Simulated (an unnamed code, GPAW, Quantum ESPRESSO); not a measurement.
# Photoemission of a BP sheet with a substitutional Fe in every 18 sites

What would XPS and angle-resolved spectra of a BP sheet with a substitutional Fe in every 18 sites look like?

Main program and level: unnamed code, Quantum ESPRESSO 7.5 and GPAW 26.7.0; DFT, PBE, plane-wave PAW, default files, scalar-relativistic, in the first sound run; inputs show where later runs differ.

## Step 1: The starting structure

The cell holds 2 atoms: 1 B and 1 P. Its edges and angles: a = 3.210 Å, b = 3.210 Å, c = 16.000 Å, α = 90.0°, β = 90.0°, γ = 120.0°. It derives from BP. Vacuum lies along c.

## Step 2: The plain sheet

The plain sheet, as typed and not relaxed, is the reference.

File input.yaml:

```yaml
crystal:
  lattice:
    - [3.21, 0.0, 0.0]
    - [-1.605, 2.7799415461, 0.0]
    - [0.0, 0.0, 16.0]
  atoms:
    - { symbol: B, position: [0.3333333333, 0.6666666667, 0.5] }
    - { symbol: P, position: [0.6666666667, 0.3333333333, 0.5] }
kpoints:
  mp_grid: { grid: [24, 24, 1] }
  band_path:
    path:
      - [0.3333333333333, 0.3333333333333, 0.0]
      - [0.0, 0.0, 0.0]
      - [0.5, 0.0, 0.0]
      - [0.3333333333333, 0.3333333333333, 0.0]
    npoints: 20
scf:
  occupations: { method: fermi_dirac, width: 0.03 }
  n_extra_bands: 8
hamiltonian:
  xc: pbe
  pseudopotentials: { kind: paw }
output:
  forces: true
  write_potential: true
  volumetric_format: []
  efg: { contact_densities: true }
  dos:
    projected: true
    de: 0.05
    e_range: [-30, 12]
    method: { smearing: { sigma: 0.1, scheme: gaussian } }
  fatbands: true
```

The run is started by

```
$ dft run input.yaml --threads 8 --pin off --max-ram 22528MiB --backend cpu --events-out ev --progress --plain --runs-dir out
```

Numbers of over 12 decimals in the logs are rounded to 6 here.

What it wrote:

```text
scf.n_extra_bands = 8 over 4 filled bands (N_el = 8.0): the run solves 12 bands
Engine: dft, aarch64-unknown-linux-gnu
Pseudopotentials: kind: paw
Pseudopotential: B, paw, valence charge 3, recommended cutoff 420 eV (normal), B.paw
Pseudopotential: P, paw, valence charge 5, recommended cutoff 420 eV (normal), P.paw
Functional definition: PBE
  parameter kappa = 0.804
  parameter beta = 0.066725
  exchange = pbe_x(kappa = kappa, mu = beta*pi^2/3)
  correlation = pbe_c(beta = beta)
Crystal: 2 atoms, lattice volume = 142.778 Å³
Basis set: ecut = 420 eV, 2825 PW (Γ), exchange–correlation on 48×48×216 points (8 copies of the dense FFT grid, shifted against one another)
Bands: 12, of which v1, the nominal top of the filled ones, is band 4 counted from 1 (3 counted from 0)
Symmetry: 12 space group operations
Space group: P-6m2 (ITA 187), of the structure as read, at distance tolerance 5.2e-5 Å
k-points: 61 of 576 (time reversal used)
Non-local potential: B, projectors of the file, l = 0: 2, l = 1: 2, l = 2: 1
Non-local potential: P, projectors of the file, l = 0: 2, l = 1: 2, l = 2: 2
PAW form: soft (Blöchl's): semilocal exchange-correlation on the pseudo side does not see the compensation charge
PAW one-centre angular grid: B, 110 points (default); XC on 64 Gauss nodes
PAW one-centre angular grid: P, 110 points (default); XC on 64 Gauss nodes
Initial density: superposition of atomic densities (neutral atoms: chi_scale 0, normalization atom), corrected by the library's trained network
Initial wavefunctions: pseudopotential atomic-orbital guess
Functional: x = pbe(κ = 0.804, μ = 0.219515), c = pbe(β = 0.066725)
SCF iter   1: F=—  HF=-911.681709 eV  |F-HF|=—  |Δ(HF+E_count)|=         —  Δρ=1.05e-3  dr2=1.72e-3  ethr=1.77e-3  ⟨swp⟩=6.9  Hψ=6341  notcnv=0  defer=2
preconditioner: auto → none  [insulator: Δε(μ)=0.860 eV  Ē_g=12.981 eV  σ=0.030 eV  W_gap=1.00  n_scr=8 (ndim 8)  ℏωp=8.8 eV  f_vac=0.700  D(μ)=0.00/eV (n_scr^D=0)  ε∞_Penn≈1.5]
SCF iter   2: F=—  HF=-911.683383 eV  |F-HF|=—  |Δ(HF+E_count)|=   1.67e-3  Δρ=3.94e-4  dr2=1.92e-4  ethr=2.14e-5  ⟨swp⟩=2.9  Hψ=1903  notcnv=0  defer=142
SCF iter   3: F=—  HF=-911.683738 eV  |F-HF|=—  |Δ(HF+E_count)|=   3.55e-4  Δρ=1.49e-4  dr2=2.32e-5  ethr=2.40e-6  ⟨swp⟩=2.7  Hψ=1142  notcnv=0  defer=142
SCF iter   4: F=—  HF=-911.683799 eV  |F-HF|=—  |Δ(HF+E_count)|=   6.09e-5  Δρ=2.14e-5  dr2=6.48e-7  ethr=2.90e-7  ⟨swp⟩=2.4  Hψ=1137  notcnv=0  defer=142
SCF iter   5: F=—  HF=-911.683800 eV  |F-HF|=—  |Δ(HF+E_count)|=   1.83e-6  Δρ=7.55e-6  dr2=1.11e-7  ethr=8.09e-9  ⟨swp⟩=2.1  Hψ=1122  notcnv=0  defer=142
iter 6 met the thresholds in force, and the SCF goes on: an eigenvalue changes by 17.37 meV, over its tolerance of 10.00 meV (output.eigenvalues, Limitations)
SCF iter   6: F=-911.683800 eV  HF=-911.683800 eV  |F-HF|=1.61e-8  |Δ(HF+E_count)|=   2.78e-8  Δρ=1.12e-6  dr2=1.28e-9  ethr=1.25e-9  ⟨swp⟩=16.2  Hψ=5622  notcnv=0
SCF iter   7: F=-911.683800 eV  HF=-911.683800 eV  |F-HF|=1.17e-9  |Δ(HF+E_count)|=   1.53e-8  Δρ=2.27e-7  dr2=5.60e-11  ethr=1.60e-11  ⟨swp⟩=8.8  Hψ=4226  notcnv=0
SCF 1 converged in 7 iterations: F = -911.683800 eV  dr2 = 5.60e-11
  greatest PAW one-centre occupation: 0.776 electrons in one spin orbital (limit 2), on the P atom at site 1 (counted from 0), in its partial waves of l = 0
NSCF: frozen V_eff on 61 k-points
SCF converged after 7 iterations
an eigenvalue changed by more than its tolerance at an iteration that met the thresholds in force, so the SCF went on 1 time: the last check found none over its tolerance
Free energy (F): -911.683800 eV
Harris-Foulkes:  -911.683800 eV  (|F-HF|=1.17e-9)
Internal energy: -911.683800 eV  (E = F + TS)
E sigma→0 (E₀):  -911.683800 eV
Fermi energy:    -2.359826 eV
--- Per-component energies (eV) ---
  E_band       = -70.634890
  E_kinetic    = 118.567937
  E_local      = -1423.469499  (includes V_loc(G=0)·N_el)
  E_nonlocal   = 45.958320
  E_hartree    = 648.295116
  E_xc         = -93.038092
  E_vxc        = -97.955262  (∫ρ·V_xc dr)
  E_paw        = -648.096214  (= ΣΔE_a)
  E_vpaw       = -10.326618  (= ΣTr[D̂ρ^β])
  E_aug_tail   = 0.000000  (compensation charges beyond the density's cutoff)
  E_ewald      = 440.098631
  E_smearing   = -0.000000  (= −TS)
  E_closure    = -0.000000  (closes the sum)
  Σ components = -911.683800   (vs F -911.683800, Δ=0.00e0)
--- Forces (eV/Å), atoms counted from 1 ---
  atom   1  B      0.00000000    -0.00000000     0.00000000
  atom   2  P     -0.00000000    -0.00000000     0.00000000
  max |Σ_I F_I| component: 3.70e-16 eV/Å
--- PAW observables at the nuclei: V_zz in 10²¹ V/m², potentials from the cell's mean, atoms counted from 1 ---
  atom   1  B  V_zz =    +1.834110   η = 0.0000   by run symmetry: allowed
            electrostatic potential = -313.184607 V   contact ρ = 486.706447 e/Å³
  atom   2  P  V_zz =    +0.959575   η = 0.0000   by run symmetry: allowed
            electrostatic potential = -1483.175733 V   contact ρ = 16014.871622 e/Å³
--- Band table (eV; the first three rows and the last of 61) ---
  k-point 0: bands = [-16.5036, -6.9574, -4.4664, -4.4664, 0.9439, 1.8511, 1.8511, 2.1544, ... 4 higher]
  k-point 1: bands = [-16.4772, -6.9288, -4.6085, -4.5205, 0.9742, 1.7973, 1.9614, 2.1873, ... 4 higher]
  k-point 2: bands = [-16.3980, -6.8427, -5.0027, -4.6708, 1.0616, 1.6649, 2.2802, 2.2860, ... 4 higher]
  k-point 60: bands = [-13.0690, -10.7241, -9.0815, -2.8067, -1.9127, 3.5725, 4.4791, 5.6470, ... 4 higher]
```

Wall time 3.6 s (8 threads of Arm Neoverse V1, shared host); peak memory 0.63 GiB.

Numbers from this step:

```yaml
free_energy: -911.6838 eV
fermi_energy: -2.360 eV
symmetry_operations: 12
gap_on_the_k_mesh: 0.8940 eV
zero_of_energy: valence-band maximum
share_of_occupied_states_in_no_projected_shell: 0.0114 of the occupied states in the window
gap_on_the_path: 0.894 eV
least_direct_gap_on_the_path: 0.894 eV
valence_top_on_path: 0 eV
ionisation_potential_upper_face: 5.118 eV
upper_vacuum_level_less_the_lowest_empty_level_kohn_sham_affinity: 4.224 eV
ionisation_potential_lower_face: 5.118 eV
```

The electronic bands at the labelled points (eV, zero at the valence-band maximum; v1 is the highest filled band, c1 the lowest empty one):

```tsv
point	v4	v3	v2	v1	c1	c2	c3	c4
K	-10.26	-7.92	-6.28	0.00	0.89	6.38	7.29	8.45
halfway	-12.46	-5.29	-3.79	-2.81	4.56	4.83	5.39	6.46
Γ	-13.70	-4.15	-1.66	-1.66	3.75	4.66	4.66	4.96
halfway	-12.77	-4.97	-3.14	-2.85	3.54	4.95	5.12	6.16
M	-10.90	-8.33	-3.65	-1.05	1.47	2.85	7.84	8.78
halfway	-10.66	-8.13	-5.01	-0.72	1.39	4.83	7.54	8.05
K	-10.26	-7.92	-6.28	0.00	0.89	6.38	7.29	8.45
```

Of the projections kept (B1, P2, not projected), the largest for each band there; the rest of the weight can lie on other orbitals:

```tsv
point	v4	v3	v2	v1	c1	c2	c3	c4
K	P2 0.56	P2 0.53	P2 0.50	P2 1.00	B1 0.96	not projected 1.00	not projected 0.49	not projected 0.94
Γ	P2 0.54	P2 0.54	B1 0.57	B1 0.57	not projected 0.99	P2 0.55	P2 0.55	not projected 0.98
M	P2 0.53	P2 0.56	B1 0.50	P2 0.67	B1 0.60	B1 0.47	not projected 0.97	not projected 0.99
K	P2 0.56	P2 0.53	P2 0.50	P2 1.00	B1 0.96	not projected 1.00	not projected 0.49	not projected 0.94
```

The electronic bands as a text plot (rows in eV, shown from -8.0 to 5.7 only):

```
    5.5 |        ++++  +++++++++++++++++++ ++++             +
    4.9 |          ++++++    ++++++++    +++               +
    4.3 |          ++  ++++++++   +++++++   +             +
    3.7 |         +        ++++++++++++++++  ++         ++
    3.2 |        +                         ++++++++   ++
    2.6 |       +                               ++ +++
    2.0 |    +++                                  ++
    1.4 |  ++                                       ++++++++++
    0.9 |++                                                   +++
    0.3 |
   -0.3 |***                                                 ****
   -0.8 |   **                                      *********
   -1.4 |     ***              ***                **
   -2.0 |        **        ***** ******        ***
   -2.6 |          **   *****       ** ***  ***
   -3.1 |            ***  *           *  *******
   -3.7 |           *** *****       *****       ********
   -4.3 |         **   *     *******    **              **
   -4.9 |       **   **                   *               *
   -5.4 |    ***    *                      *               **
   -6.0 |****     **                        *                ****
   -6.6 |        *                           ***
   -7.1 |     ***                               *
   -7.7 |*****                                   **          ****
         K                      Γ                    M          K
```

Maxima picked by a test of local sharpness, so broad peaks and shoulders can be missing; peaks within 0.45 eV of a curve's cut are left out. Valence peaks, by row:

```tsv
photon energy (eV)	binding energy (eV)	height (% of the maximum within 13 eV)	main shell	its share (%)
21.2	7.803	31.28	B 2p	36.16
21.2	3.653	100	B 2p	77.61
21.2	2.103	69.36	B 2p	77.75
21.2	1.203	53.43	B 2p	69.83
150	11.15	51.4	P 3s	63.86
150	7.853	64.15	P 3p	59.23
150	5.353	49.25	P 3p	70.16
150	3.653	100	P 3p	82.14
150	2.053	70.24	P 3p	86.42
150	1.203	70.83	P 3p	91.21
150	0.9532	67.41	P 3p	92.03
150	0.5532	40.57	P 3p	93.15
1487	11.05	100	P 3s	91.07
1487	7.803	47.89	P 3p	51.76
1487	5.403	36.75	P 3p	61.29
1487	3.653	62.91	P 3p	85.51
1487	2.103	42.3	P 3p	93.71
1487	1.203	43.58	P 3p	97.09
1487	0.9532	41.76	P 3p	97.29
1487	0.5532	25.61	P 3p	96.64
5415	11.05	100	P 3s	96.17
5415	7.753	26.7	P 3s	46.76
5415	3.703	26.62	P 3p	70.45
5415	1.203	15.76	P 3p	94.45
5415	0.9532	15.09	P 3p	94.72
```

From the valence-band maximum. Table of planar mean, electrostatic potential by z:

```tsv
z (Å)	planar mean, electrostatic potential (eV)
0.0	5.12
0.5	5.12
1.0	5.12
1.5	5.12
2.0	5.12
2.5	5.12
3.0	5.12
3.5	5.12
4.0	5.12
4.5	5.12
5.0	5.11
5.5	5.08
6.0	4.93
6.5	4.30
7.0	1.48
7.5	-9.62
8.0	-20.4
8.5	-9.62
9.0	1.48
9.5	4.30
10.0	4.93
10.5	5.08
11.0	5.11
11.5	5.12
12.0	5.12
12.5	5.12
13.0	5.12
13.5	5.12
14.0	5.12
14.5	5.12
15.0	5.12
15.5	5.12
```

Recipe: projected DOS times atomic cross section and asymmetry factor (unpolarised light, 45° from the beam), occupied states only, Fermi edge at 300 K, a Lorentzian width of 0.05 eV growing by 0.08 eV per eV of binding energy, and a resolution of 0.15 eV. Each atom is damped by exp[−depth/(λ cos θ)], θ = 0° from the normal, λ from the universal curve. Curves are cut 10 eV under the photon energy, above any shell that the free atom's threshold puts out of reach, or at the lower edge of the window: 11.2 eV at 21.2 eV, 15.4 eV at 150 eV, 15.4 eV at 1486.7 eV and 15.4 eV at 5414.7 eV. Matrix elements of the solid and inelastic losses aren't modelled, nor non-dipole terms, which matter above 3 keV.

How the area divides among the shells (%):

```tsv
shell	21.2 eV	150 eV	1486.7 eV	5414.7 eV
B 2s	7.2	14.3	8.1	5.5
B 2p	70.3	7.6	0.6	0.1
P 3s	0.6	18.9	52.3	75.6
P 3p	21.9	59.2	39.0	18.8
```

Cross sections used, in Mb an electron:

```tsv
shell	21.2 eV	150 eV	1486.7 eV	5414.7 eV
B 2s	0.80	0.050	1.4e-4	2.8e-6
B 2p	1.6	0.0076	2.4e-6	1.4e-8
P 3s	0.075	0.054	7.5e-4	3.1e-5
P 3p	0.40	0.052	1.6e-4	2.0e-6
```

(Continued in part 2 of 6.)

[Logs are printed without paths, hosts, clocks, repeated set-up lines and the standing remarks that a program may print on its own settings, such as how far it seeks lower states.]

[Hosts, paths, dates, database ids (printed as entryN), source tags and the programs' standing remarks are cut or masked in the printed files.]

[Maps of the electrostatic potential energy from the unnamed code leave out the sawtooth potential of an applied field or a dipole correction, so their vacuum need not be flat; work functions include it.]
